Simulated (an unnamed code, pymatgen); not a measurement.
**Powder indexing, worked**

Radiation: Cu Kβ1 X-rays, λ = 1.39222 Å. One phase. Its formula is CdP3.

Simulated with pymatgen: kinematic powder X-ray diffraction, neutral independent atoms without anomalous dispersion, Lorentz-polarisation factor of an unpolarised beam without monochromator; isotropic B of 0.3 Å² (Cd) and 0.35 Å² (P). Listed are the 25 strongest lines between 5° and 45°, the first 20.

2θ in degrees (relative intensity): 12.903 (27), 15.214 (51), 16.525 (28), 20.925 (31), 20.969 (100), 21.074 (54), 22.633 (25), 25.973 (75), 30.192 (66), 30.417 (52), 30.867 (11), 31.015 (10), 36.015 (14), 36.691 (42), 36.754 (8.7), 36.769 (18), 37.452 (31), 39.752 (19), 41.303 (16), 42.592 (22)

Find the lattice, the cell and the symmetry.

The lines index on monoclinic axes, where 1/d² = h²a*² + k²b*² + l²c*² + 2hl a*c* cos β*. Least squares over the listed lines gives a*² = 0.009041, b*² = 0.017013, c*² = 0.042621 and 2a*c* cos β* = 0.000341 Å⁻².

| 2θ (°) | 1/d² obs | hkl | 1/d² calc |
| --- | --- | --- | --- |
| 12.903 | 0.02605 | 110 | 0.02605 |
| 15.214 | 0.03616 | 200 | 0.03616 |
| 16.525 | 0.04262 | 001 | 0.04262 |
| 20.925 | 0.06805 | 020 | 0.06805 |
| 20.969 | 0.06833 | 1 1 -1 | 0.06833 |
| 21.074 | 0.06901 | 111 | 0.06902 |
| 22.633 | 0.07946 | 201 | 0.07947 |
| 25.973 | 0.10422 | 220 | 0.10421 |
| 30.192 | 0.13997 | 3 1 -1 | 0.13998 |
| 30.417 | 0.14202 | 311 | 0.14202 |
| 30.867 | 0.14615 | 2 2 -1 | 0.14615 |
| 31.015 | 0.14752 | 221 | 0.14752 |
| 36.015 | 0.19722 | 112 | 0.19722 |
| 36.691 | 0.20444 | 1 3 -1 | 0.20444 |
| 36.754 | 0.20512 | 131 | 0.20512 |
| 36.769 | 0.20528 | 2 0 -2 | 0.20528 |
| 37.452 | 0.21270 | 420 | 0.21270 |
| 39.752 | 0.23854 | 022 | 0.23854 |
| 41.303 | 0.25669 | 421 | 0.25669 |
| 42.592 | 0.27221 | 040 | 0.27221 |

Cell: a = 10.5176 Å, b = 7.6667 Å, c = 4.8440 Å, β = 90.50°; volume 390.6 Å³. Other choices of a and c in the same plane describe the same lattice.

All indices obey h+k=2n, so the lattice is C-centred (C). The space group sets no further condition on zones or rows. Absences alone leave C2, Cm and C2/m; intensities must choose among them.

In the model, 4 formula units of CdP3 fill the cell, 24.4 Å³ a site, density 3.49 g/cm³.

The pattern was computed from this structure, CdP₃, C2/m (no. 12):

```csv
site,atom,x,y,z
4i,Cd,0.7419,1/2,0.7059
8j,P,0.9055,0.2776,0.4035
4i,P,0.9075,1/2,0.1139
```

A made-up structure: cell and coordinates come from a PBE relaxation of a made-up starting structure.

What the underlying runs cost (CdP3), all on 4 threads of Intel Xeon Platinum 8581C at 2.10GHz (Emerald Rapids), shared host:

| program | run | level | atoms | k-mesh | cutoff | wall time |
| --- | --- | --- | --- | --- | --- | --- |
| pymatgen | X-ray powder pattern | – | – | – | – | 1.1 s |
| unnamed code | cell relaxation | PBE | 8 | 5×5×7 | 420 eV | 75 s |

[Logs are printed without paths, hosts, clocks, repeated set-up lines and the standing remarks that a program may print on its own settings, such as how far it seeks lower states.]

[A formula made up here can match a known compound.]
